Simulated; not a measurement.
# Quasiparticle gap of H6PbCNCl3 (CH3NH3PbCl3), part 2 of 2

How far does one-shot GW move the PBEsol gap of H6PbCNCl3 (CH3NH3PbCl3)?

PBEsol, then G0W0 on it, plane waves, PAW. Known limits of the many-body steps: finite bands, screening cutoff and k mesh; no spin-orbit coupling in G0W0.

So far. Step 2 (The PBEsol band structure): Over mesh and path the gap is 2.425 eV, from k = (0.500, 0.500, 0.500) to k = (0.500, 0.500, 0.400). The least direct gap found is 2.442 eV, at k = (0.500, 0.500, 0.500). On the 4×4×4 mesh alone the same run gives 2.442 eV, so that mesh misses an edge of PBEsol: 2.442 − 2.425 = +0.017 eV.

The structure was built from a prototype and need not be the compound's stable phase.

### Step 3. G0W0 on the 4×4×4 mesh

G0W0 replaces the xc potential by a self-energy built once from the orbitals of the start. Levels are corrected in the window of bands that the input names, at points of the mesh.

This step: G0W0 on PBEsol, plane waves, PAW.

File input.yaml:

```yaml
crystal:
  lattice:
    - [5.582027928, 0.0346817543, 0.0092765605]
    - [0.0346817543, 5.7106052944, -0.0110804417]
    - [0.0092765605, -0.0110804417, 5.5237935284]
  atoms:
    - { symbol: C, position: [0.8997534352, 0.9517575239, 0.999074878] }
    - { symbol: "N", position: [0.1380891441, 0.0603510891, 0.0010184688] }
    - { symbol: H, position: [0.9234559181, 0.7607875493, 0.9946526685] }
    - { symbol: H, position: [0.2371956657, 1.0138683877, 0.8468235856] }
    - { symbol: H, position: [0.8024549966, 0.0098064577, 0.8372042006] }
    - { symbol: H, position: [0.1304264579, 0.2421955577, 0.0044040272] }
    - { symbol: H, position: [0.801970655, 0.0041400868, 0.1637722649] }
    - { symbol: H, position: [0.2363759357, 1.0100344805, 0.1532891702] }
    - { symbol: Pb, position: [0.48373027, 0.4928763417, 0.4997650585] }
    - { symbol: Cl, position: [0.4179772021, 0.5440530184, -0.0003547467] }
    - { symbol: Cl, position: [0.437663249, -0.0126054413, 0.5008884755] }
    - { symbol: Cl, position: [-0.0196179633, 0.4218929459, 0.4991461978] }
kpoints:
  mp_grid: { grid: [4, 4, 4] }
hamiltonian:
  xc: pbesol
scf:
  occupations: { method: fixed }
gw:
  n_empty_bands: 734
  ecut_chi: 150.0
  qp_bands: [v4, c4]
  qp_kpoints: band_edges
  screening: { model: contour_deformation }
```

Launch:

```bash
$ dft run input.yaml --threads 3 --pin off --max-ram 92160MiB --backend cuda --events-out ev --progress --plain --runs-dir out --devices 1 --max-vram 13GiB  # rebuilt from the run's record
```

Numbers of over 12 decimals in the logs are rounded to 6 here.

Output:

```text
GPUs: using 1 of 1 available (devices: 1).
[...]
GPU FFT provider: cuFFT
GPU libraries: cuBLAS 13.8.2, cuFFT 12.4.0, cuSOLVER 12.3.4
Crystal: 12 atoms, lattice volume = 176.073 Å³
Basis set: ecut = 420 eV, 3445 PW (Γ)
Bands: 37, of which v1, the nominal top of the filled ones, is band 25 counted from 1 (24 counted from 0)
Symmetry: 1 space group operations
[...]
k-points: 36 of 64 (time reversal used)
[...]
GPU buffer pool allocated for 64000 grid points (all kernels)
[...]
SCF iter   1: F=—  HF=-15663.794337 eV  |F-HF|=—  |Δ(HF+E_count)|=         —  Δρ=4.29e-3  dr2=3.21e-2  ethr=1.77e-3  ⟨swp⟩=4.9  Hψ=5084  notcnv=0  defer=356
[...]
SCF iter   7: F=-15663.787546 eV  HF=-15663.787545 eV  |F-HF|=3.94e-8  |Δ(HF+E_count)|=   7.86e-7  Δρ=2.96e-6  dr2=2.64e-8  ethr=2.00e-10  ⟨swp⟩=13.0  Hψ=8048  notcnv=0
SCF 1 converged in 7 iterations: F = -15663.787546 eV  dr2 = 2.64e-8
[...]
NSCF: frozen V_eff on 36 k-points
the band table was solved once the SCF had ended and its energy, with any forces and stress, was formed, with the checks that follow a solve (5699 applications of the Hamiltonian). They found nothing against the state; the energy, forces and stress were not computed again (output.eigenvalues in the input reference)
[...]
G₀W₀ screening: q 1/36
[... further progress lines ...]
SCF converged after 7 iterations
Free energy (F): -15663.787546 eV
[...]
Internal energy: -15663.787546 eV  (E = F + TS)
E sigma→0 (E₀):  -15663.787546 eV
Fermi energy:    2.677895 eV
[...]
--- Band table (eV; the first three rows and the last of 36) ---
  k-point 0: bands = [... 21 lower, 0.5051, 0.5942, 0.8405, 0.9284, 6.8967, 7.8440, 8.1513, 8.3885, ... 8 higher]
  k-point 1: bands = [... 21 lower, 0.4666, 0.6093, 0.8639, 0.9862, 7.1088, 7.5112, 7.7696, 8.4704, ... 8 higher]
  k-point 2: bands = [... 21 lower, 0.5914, 0.7566, 0.8690, 1.4305, 6.1358, 7.6362, 8.2937, 8.3752, ... 8 higher]
  k-point 35: bands = [... 21 lower, 0.6285, 1.0367, 1.0616, 2.6779, 5.1195, 5.1541, 5.4233, 8.4100, ... 8 higher]
--- G₀W₀: contour deformation, 6 samples at zero and on the imaginary axis and 2 off it, 64 q-points, 734 empty bands' worth ---
  eigenvalues of the whole cell's RPA ε∞ on this k-mesh (on a slab, of 1 + 4πα/V) = 3.8560, 3.9813, 4.1346; static W/v taken at q = 0 is 0.250516
  gw.qp_kpoints: band_edges: 19 of 36 stored k-points solved, in 1 pass; an edge of the gap read off the rows below is read off those points alone
    valence top: of the k-points left out ik 27 came nearest to being solved in a further pass, in band 25 (counted from 1, as in the quasiparticle table): it holds the edge there only if its correction is more favourable than any solved in that band by at least 0.832 eV; those differ by 0.489 eV
    conduction bottom: of the k-points left out ik 7 came nearest to being solved in a further pass, in band 26 (counted from 1, as in the quasiparticle table): it holds the edge there only if its correction is more favourable than any solved in that band by at least 0.638 eV; those differ by 0.072 eV
    ik  band        ε_KS         Σx   Σc(E_QP)       V_xc       Z   E_QP_lin       E_QP  E_QP is
     0    22      0.5051   -20.5352     3.0800   -16.1282  0.7418    -0.8687    -0.8220  root
     0    23      0.5942   -20.4736     3.0520   -16.1022  0.7408    -0.7720    -0.7252  root
     0    24      0.8405   -20.4144     3.1185   -15.9626  0.7371    -0.5424    -0.4929  root
     0    25      0.9284   -20.4617     3.1036   -16.0278  0.7372    -0.4515    -0.4019  root
     0    26      6.8967    -4.6751    -3.5878    -8.8468  0.8256     7.4854     7.4805  root
     0    27      7.8440    -6.5683    -3.8703   -11.0153  0.7896     8.4278     8.4207  root
     0    28      8.1513    -7.3439    -4.0570   -12.0559  0.7795     8.8170     8.8061  root
     0    29      8.3885    -6.2838    -3.9046   -10.8214  0.7911     9.0312     9.0215  root
     2    22      0.5914   -20.7555     3.0415   -16.3565  0.7470    -0.8125    -0.7661  root
     2    23      0.7566   -20.2872     3.0868   -15.8470  0.7407    -0.6468    -0.5968  root
     2    24      0.8690   -20.4088     3.1114   -15.9650  0.7371    -0.5134    -0.4633  root
     2    25      1.4305   -20.6404     1.9045   -17.7090  0.7604     0.3824     0.4036  root
     2    26      6.1358    -9.4702    -3.6279   -13.7420  0.7931     6.7868     6.7796  root
     2    27      7.6362    -8.1872    -4.0054   -12.8274  0.7750     8.2805     8.2711  root
     2    28      8.2937    -8.7375    -4.1983   -13.5983  0.7624     8.9701     8.9562  root
     2    29      8.3752    -4.8884    -3.7693    -9.3538  0.8162     9.0794     9.0712  root
     8    22      0.5017   -20.5347     2.9845   -16.2248  0.7457    -0.8686    -0.8237  root
     8    23      0.5689   -20.0374     3.0266   -15.6918  0.7394    -0.7992    -0.7500  root
     8    24      0.8527   -20.4511     3.0672   -16.0517  0.7399    -0.5276    -0.4795  root
     8    25      1.5381   -20.3235     1.8444   -17.4325  0.7629     0.4700     0.4915  root
     8    26      5.5166    -9.0057    -3.5089   -13.1161  0.7984     6.1238     6.1181  root
     8    27      6.9252    -9.0702    -3.8074   -13.5161  0.7835     7.5725     7.5636  root
     8    28      7.9148    -6.9644    -3.9394   -11.5845  0.7906     8.6058     8.5955  root
     8    29      8.4785    -6.3986    -4.0392   -11.2121  0.7952     9.2659     9.2528  root
     9    22      0.5203   -20.0171     3.0529   -15.6299  0.7410    -0.8632    -0.8139  root
     9    23      0.7788   -20.3109     3.0114   -15.9686  0.7416    -0.6005    -0.5521  root
     9    24      0.7939   -20.5751     3.0236   -16.1990  0.7448    -0.6055    -0.5586  root
     9    25      1.9781   -20.1165     1.3714   -17.8076  0.7712     1.0257     1.0407  root
     9    26      5.4194    -8.9311    -3.4827   -13.0009  0.7996     6.0118     6.0065  root
     9    27      5.6636    -8.8445    -3.5194   -12.9684  0.7997     6.2738     6.2681  root
     9    28      7.9612    -8.8532    -4.1028   -13.6140  0.7673     8.6318     8.6192  root
     9    29      8.7034    -5.6236    -4.0092   -10.5084  0.8109     9.5922     9.5790  root
    16    22      0.5389   -20.5007     3.0317   -16.1107  0.7460    -0.8667    -0.8194  root
    16    23      0.9183   -20.5112     3.0561   -16.1136  0.7415    -0.4708    -0.4232  root
    16    24      0.9359   -20.5776     3.0634   -16.1830  0.7402    -0.4431    -0.3953  root
    16    25      1.7349   -19.8626     1.4777   -17.4336  0.7679     0.7670     0.7837  root
    16    26      5.6130    -8.7727    -3.5055   -12.8774  0.8008     6.2177     6.2122  root
    16    27      6.5455    -9.0890    -3.7394   -13.4454  0.7871     7.1700     7.1625  root
    16    28      6.9187    -9.0327    -3.7688   -13.4249  0.7842     7.5507     7.5421  root
    16    29      8.4419    -5.4328    -3.9165   -10.1723  0.8136     9.2763     9.2649  root
[...]
34    26      5.2615    -8.5728    -3.4409   -12.5859  0.8032     5.8385     5.8337  root
    34    27      5.4000    -8.5456    -3.4530   -12.5774  0.8034     5.9839     5.9789  root
    34    28      6.6903    -8.7653    -3.7233   -13.0978  0.7886     7.3069     7.2994  root
    34    29      8.5624    -4.9877    -3.8864    -9.6640  0.8148     9.3627     9.3523  root
    35    22      0.6285   -20.6870     3.0327   -16.3139  0.7455    -0.7570    -0.7120  root
    35    23      1.0367   -20.7073     3.0518   -16.3268  0.7410    -0.3384    -0.2919  root
    35    24      1.0616   -20.7181     3.0525   -16.3298  0.7412    -0.3207    -0.2743  root
    35    25      2.6779   -19.6837     0.9018   -17.9410  0.7781     1.8266     1.8370  root
    35    26      5.1195    -8.4232    -3.4451   -12.4396  0.8043     5.6956     5.6909  root
    35    27      5.1541    -8.1026    -3.4432   -12.1201  0.8070     5.7332     5.7285  root
    35    28      5.4233    -8.5948    -3.4218   -12.5758  0.8042     5.9870     5.9824  root
    35    29      8.4100    -4.6337    -3.8315    -9.2502  0.8198     9.2047     9.1950  root
```

Run time: 2.9 min. Hardware: 1 × NVIDIA H100 80GB HBM3 (shared by 6 runs) with 3 threads of AMD EPYC 7R13 (Zen 3), shared host; peak memory 5.8 GiB; 5.7 min of CPU time.

Numbers from this step:

- bands summed: 759
- RPA ε∞ on this mesh (eigenvalues): 3.856, 3.981, 4.135
- plane waves in the screening matrix: 741
- q-points in the mesh: 64
- G0W0 gap over the corrected points: 3.854 eV
- k of the valence top: -0.5, -0.5, -0.5
- k of the conduction bottom: -0.5, -0.5, -0.5
- starting gap on the mesh: 2.442 eV
- Z at the valence top: 0.7781
- Z at the conduction bottom: 0.8043
- least direct G0W0 gap over the corrected points: 3.854 eV

Over 19 of 36 irreducible mesh points the G0W0 gap is 3.854 eV, direct, at k = (-0.500, -0.500, -0.500). The PBEsol gap of this run on the mesh is 2.442 eV. The two states that bound the G0W0 gap lie that far apart at the start, so the correction of the gap is 3.854 − 2.442 = +1.412 eV.

Labels follow the order of the start: v1 is the top filled band, c1 the lowest empty one; levels that stay degenerate share a row, the window can cut a multiplet, doubted levels are not marked in this list, bands outside the window were not corrected, and the list may be a part of the corrected levels. The levels before and after the correction (eV, zero at the valence-band top of each column):

```csv
,conduction bottom,valence top
Kohn-Sham,2.44,0.00
G0W0,3.85,0.00
```

```csv
,level,occupation,energy (eV)
Kohn-Sham,(-0.5 -0.5 -0.5) v4,2,-2.049
Kohn-Sham,(-0.5 -0.5 -0.5) v3,2,-1.641
Kohn-Sham,(-0.5 -0.5 -0.5) v2,2,-1.616
Kohn-Sham,(-0.5 -0.5 -0.5) v1,2,0.000
Kohn-Sham,(-0.5 -0.5 -0.5) c1,0,2.442
Kohn-Sham,(-0.5 -0.5 -0.5) c2,0,2.476
Kohn-Sham,(-0.5 -0.5 -0.5) c3,0,2.745
Kohn-Sham,(-0.5 -0.5 -0.5) c4,0,5.732
G0W0,(-0.5 -0.5 -0.5) v4,2,-2.549
G0W0,(-0.5 -0.5 -0.5) v3,2,-2.129
G0W0,(-0.5 -0.5 -0.5) v2,2,-2.111
G0W0,(-0.5 -0.5 -0.5) v1,2,0.000
G0W0,(-0.5 -0.5 -0.5) c1,0,3.854
G0W0,(-0.5 -0.5 -0.5) c2,0,3.891
G0W0,(-0.5 -0.5 -0.5) c3,0,4.145
G0W0,(-0.5 -0.5 -0.5) c4,0,7.358
```

The parts of the quasiparticle energy for the two states that bound the G0W0 gap, in eV on the run's own scale (QP = start + Σx + Σc − Vxc, with Σc at the quasiparticle energy):

```csv
edge,k,band,start,Σx,Σc,Vxc,Z,QP
valence top,"(-0.500, -0.500, -0.500)",25,2.678,−19.684,0.902,−17.941,0.778,1.837
conduction bottom,"(-0.500, -0.500, -0.500)",26,5.120,−8.423,−3.445,−12.440,0.804,5.691
```

### Step 4. Spin-orbit coupling

This run has two-component orbitals with spin-orbit coupling.

This step: DFT, PBEsol with spin-orbit coupling, plane waves, PAW.

Edit input.yaml of step 3 so:

```diff
@@ -20,2 +20,10 @@
   mp_grid: { grid: [4, 4, 4] }
+  band_path:
+    path:
+      - [0.0, 0.0, 0.0]
+      - [0.5, 0.0, 0.0]
+      - [0.5, 0.5, 0.0]
+      - [0.5, 0.5, 0.5]
+      - [0.5, 0.5, 0.4]
+    npoints: 1
 hamiltonian:
@@ -24,7 +32,7 @@
   occupations: { method: fixed }
-gw:
-  n_empty_bands: 734
-  ecut_chi: 150.0
-  qp_bands: [v4, c4]
-  qp_kpoints: band_edges
-  screening: { model: contour_deformation }
+  n_extra_bands: 16
+magnetization:
+  noncollinear: true
+  spin_orbit: true
+output:
+  eigenvalues: true
```

Output:

```text
[...]
GPUs: using 1 of 1 available (devices: 1).
[...]
non-collinear run that drives no moment, with spin-orbit: no starting moment large enough to seed its density (crystal.atoms[].spin), no starting occupations that ask for one, no magnetisation constraint and no magnetic field, so the semilocal B_xc is pinned to zero
[...]
GPU FFT provider: cuFFT
GPU libraries: cuBLAS 13.8.2, cuFFT 12.4.0, cuSOLVER 12.3.4
Crystal: 12 atoms, lattice volume = 176.073 Å³
Basis set: ecut = 420 eV, 3445 PW (Γ)
Bands: 66, of which v1, the nominal top of the filled ones, is band 50 counted from 1 (49 counted from 0)
Symmetry: 1 space group operations + 1 with time reversal
[...]
k-points: 36 of 64 (time reversal used)
Projection manifold: j_resolved (fully-relativistic pseudo-atomic orbitals)
[...]
GPU buffer pool allocated for 64000 grid points (all kernels)
[...]
SCF iter   1: F=—  HF=-15703.864223 eV  |F-HF|=—  |Δ(HF+E_count)|=         —  Δρ=6.89e-2  dr2=7.90e0  dr2_m=0.00e0 (ungated)  ethr=3.10e-3  |M|=0.00e0 ∫|m|=0.00e0 μB  |m|>n=0.0e0 m-floor=0.0e0 τ_xc=0.0e0  β_m=0.30  ⟨swp⟩=5.3  Hψ=10330  notcnv=0  defer=412
[...]
spin=Noncollinear: Resta preconditioning applied to the charge; magnetization (m_x, m_y, m_z) channels mix plain (no charge-response kernel on spin).
SCF iter   2: F=—  HF=-15702.277433 eV  |F-HF|=—  |Δ(HF+E_count)|=    1.59e0  Δρ=4.51e-2  dr2=3.16e0  dr2_m=0.00e0 (ungated)  ethr=3.10e-3  |M|=0.00e0 ∫|m|=0.00e0 μB  |m|>n=0.0e0 m-floor=0.0e0 τ_xc=0.0e0  β_m=0.55  ⟨swp⟩=2.5  Hψ=4104  notcnv=0  defer=417
[...]
SCF iter   9: F=-15701.330885 eV  HF=-15701.330885 eV  |F-HF|=2.06e-8  |Δ(HF+E_count)|=   1.10e-6  Δρ=6.32e-6  dr2=9.52e-8  dr2_m=0.00e0 (ungated)  ethr=2.00e-10  |M|=0.00e0 ∫|m|=0.00e0 μB  |m|>n=0.0e0 m-floor=0.0e0 τ_xc=0.0e0  ⟨swp⟩=19.0  Hψ=15161  notcnv=0
SCF 1 converged in 9 iterations: F = -15701.330885 eV  dr2 = 9.52e-8
[...]
SCF converged after 9 iterations
Magnetization: |M| = 0.0000 μB,  M = (+0.0000, +0.0000, +0.0000) μB
Absolute magnetization: 0.0000 μB (∫|m|)
  site 0: m = (+0.0000, +0.0000, +0.0000) μB, |m| = 0.0000 μB  (R = 0.45 Å)
  site 1: m = (+0.0000, +0.0000, +0.0000) μB, |m| = 0.0000 μB  (R = 0.43 Å)
  site 2: m = (+0.0000, +0.0000, +0.0000) μB, |m| = 0.0000 μB  (R = 0.45 Å)
  site 3: m = (+0.0000, +0.0000, +0.0000) μB, |m| = 0.0000 μB  (R = 0.43 Å)
  site 4: m = (+0.0000, +0.0000, +0.0000) μB, |m| = 0.0000 μB  (R = 0.45 Å)
  site 5: m = (+0.0000, +0.0000, +0.0000) μB, |m| = 0.0000 μB  (R = 0.43 Å)
  site 6: m = (+0.0000, +0.0000, +0.0000) μB, |m| = 0.0000 μB  (R = 0.45 Å)
  site 7: m = (+0.0000, +0.0000, +0.0000) μB, |m| = 0.0000 μB  (R = 0.43 Å)
  site 8: m = (+0.0000, +0.0000, +0.0000) μB, |m| = 0.0000 μB  (R = 1.15 Å)
  site 9: m = (+0.0000, +0.0000, +0.0000) μB, |m| = 0.0000 μB  (R = 0.98 Å)
  site 10: m = (+0.0000, +0.0000, +0.0000) μB, |m| = 0.0000 μB  (R = 0.91 Å)
  site 11: m = (+0.0000, +0.0000, +0.0000) μB, |m| = 0.0000 μB  (R = 1.15 Å)
Free energy (F): -15701.330885 eV
[...]
Internal energy: -15701.330885 eV  (E = F + TS)
E sigma→0 (E₀):  -15701.330885 eV
Fermi energy:    2.680204 eV
[...]
--- Band table (eV; the first three rows and the last of 36) ---
  k-point 0: bands = [... 46 lower, 0.8067, 0.8067, 0.9180, 0.9180, 6.8515, 6.8515, 7.1748, 7.1748, ... 12 higher]
  k-point 1: bands = [... 46 lower, 0.8122, 0.8714, 0.9437, 0.9988, 6.3619, 6.7815, 7.3349, 7.4681, ... 12 higher]
  k-point 2: bands = [... 46 lower, 0.8513, 0.8513, 1.4375, 1.4375, 5.6857, 5.6857, 7.6028, 7.6028, ... 12 higher]
  k-point 35: bands = [... 46 lower, 1.0548, 1.0548, 2.6802, 2.6802, 4.0482, 4.0482, 5.6019, 5.6019, ... 12 higher]
```

Run time: 5.5 s. Hardware: 1 × NVIDIA H100 80GB HBM3 (shared by 6 runs) with 3 threads; peak memory 1 GiB.

This step gave:

```
gap                  : 1.272 eV
valence top at       : R
conduction bottom at : k = (0.500, 0.500, 0.400)
least direct gap     : 1.349 eV
```

Over mesh and listed points the gap is 1.272 eV, from k = (0.500, 0.500, 0.500) to k = (0.500, 0.500, 0.400). The least direct gap found is 1.349 eV, at k = (0.500, 0.500, 0.400). On the 4×4×4 mesh alone the same run gives 1.368 eV, so that mesh misses an edge of PBEsol+SOC: 1.368 − 1.272 = +0.096 eV. PBEsol+SOC against PBEsol: 1.272 − 2.425 = −1.153 eV, with the same mesh, set of files (read in its fully relativistic form for the spin-orbit run) and cutoff, and both edges at the same k points. The spin-orbit run sees mesh and listed points alone, so its gap is an upper bound: the coupling can move an edge off these points, the more so as this crystal has no centre of inversion, and the change over the zone, its sign included where it is small, is not known.

### Step 5. Side by side

Each gap is the least one over the points named; times are wall times on shared hosts, not benchmarks. A G0W0 time includes the run's own self-consistent start. Runs with listed points see these and the mesh alone, so an edge that moves elsewhere is missed. Rows marked * are further runs, not shown as steps, whose inputs differ from the G0W0 step on the same start in the columns given; solver thresholds can differ too. Symmetry makes (0.500, 0.500, 0.500) and (-0.500, -0.500, -0.500) one point.

```csv
level,mesh,"files, cutoff","bands summed, screening",points,gap (eV),valence top,conduction bottom,least direct gap (eV),time
PBEsol,4×4×4,"soft_2 PAW, 420 eV",-,mesh and path,2.425,"(0.500, 0.500, 0.500)","(0.500, 0.500, 0.400)",2.442,4.8 s
PBEsol+SOC,4×4×4,"soft_2 PAW, 420 eV",-,mesh and listed points,1.272,"(0.500, 0.500, 0.500)","(0.500, 0.500, 0.400)",1.349,5.5 s
G0W0@PBEsol*,4×4×4,"soft_2 PAW, 420 eV","210, 60 eV",19 of 36 irreducible mesh points,3.665,"(-0.500, -0.500, -0.500)","(-0.500, -0.500, -0.500)",3.665,54 s
G0W0@PBEsol,4×4×4,"soft_2 PAW, 420 eV","759, 150 eV",19 of 36 irreducible mesh points,3.854,"(-0.500, -0.500, -0.500)","(-0.500, -0.500, -0.500)",3.854,2.9 min
```

### Step 6. What came out

* PBEsol gap over mesh and path: 2.425 eV, from k = (0.500, 0.500, 0.500) to k = (0.500, 0.500, 0.400)
* G0W0@PBEsol gap over 19 of 36 irreducible mesh points: 3.854 eV, direct, at k = (-0.500, -0.500, -0.500)
* PBEsol+SOC gap over mesh and listed points: 1.272 eV
* GW settings: 4×4×4 mesh, 734 empty bands, screening to 150 eV
* known limits: finite bands, screening cutoff and k mesh; no spin-orbit coupling in G0W0

Over 19 of 36 irreducible mesh points the G0W0 gap is 3.854 eV, direct, at k = (-0.500, -0.500, -0.500). The PBEsol gap of this run on the mesh is 2.442 eV. The two states that bound the G0W0 gap lie that far apart at the start, so the correction of the gap is 3.854 − 2.442 = +1.412 eV. The valence state moves by 1.837 − 2.678 = −0.841 eV and the conduction state by 5.691 − 5.120 = +0.571 eV, on the run's own scale; with 210 bands the edge states move by −0.334 and +0.889 eV, so the split between the edges depends on the bands and cutoff. Over mesh and path, PBEsol puts the conduction bottom at k = (0.500, 0.500, 0.400), where no G0W0 correction was computed. The G0W0 gap over the whole zone is therefore not known from this run; at its settings it can only be equal to or under the 3.854 eV found, and no correction is carried over from another point. For the start itself the gap is 2.425 eV over mesh and path and 2.442 eV on the mesh of the G0W0 run. From 210 bands and 60 eV to 759 bands and 150 eV the gap moves by 3.854 − 3.665 = +0.189 eV; bands and screening cutoff rise together, so their parts are not told apart. Two runs can't test a law of convergence, so the limit is not known. PBEsol+SOC against PBEsol: 1.272 − 2.425 = −1.153 eV, with the same mesh, set of files (read in its fully relativistic form for the spin-orbit run) and cutoff, and both edges at the same k points. The spin-orbit run sees mesh and listed points alone, so its gap is an upper bound: the coupling can move an edge off these points, the more so as this crystal has no centre of inversion, and the change over the zone, its sign included where it is small, is not known. What spin-orbit coupling does to the G0W0 levels was not computed, so no sum with the G0W0 gap is formed. The G0W0 runs are scalar-relativistic. No pair of G0W0 runs that differ in the mesh alone is shown (4×4×4 is a supercell whose nearest images lie 22 Å apart), so the error from the mesh is not known here. G0W0 is shown with one set of atomic data (soft_2 PAW), so the error from the files is not known here.

[Paths, hosts, dates, memory and timing lines, banners, echoed tables and standing remarks are left out of the program output.]

[Logs are printed without paths, hosts, clocks, repeated set-up lines and the standing remarks that a program may print on its own settings, such as how far it seeks lower states.]

[Runs of the session that timed out or met a known fault of the program may be left out.]

[Cells called generated may have been cut or substituted from an entry of the Crystallography Open Database or the Materials Project.]

[Hosts, paths, dates, database ids (printed as entryN), source tags and the programs' standing remarks are cut or masked in the printed files.]

[Where an RPA ε∞ is given, it is that of the G0W0 mesh and is not shown converged in it. Names of k-points follow the symmetry that the program found, which can be lower than the space group named. Band edges on a path are those of the sampled points; other points can move an edge, and change direct to indirect where valleys lie close.]

[Hybrid gaps are those of their k-mesh and are not shown converged in it.]
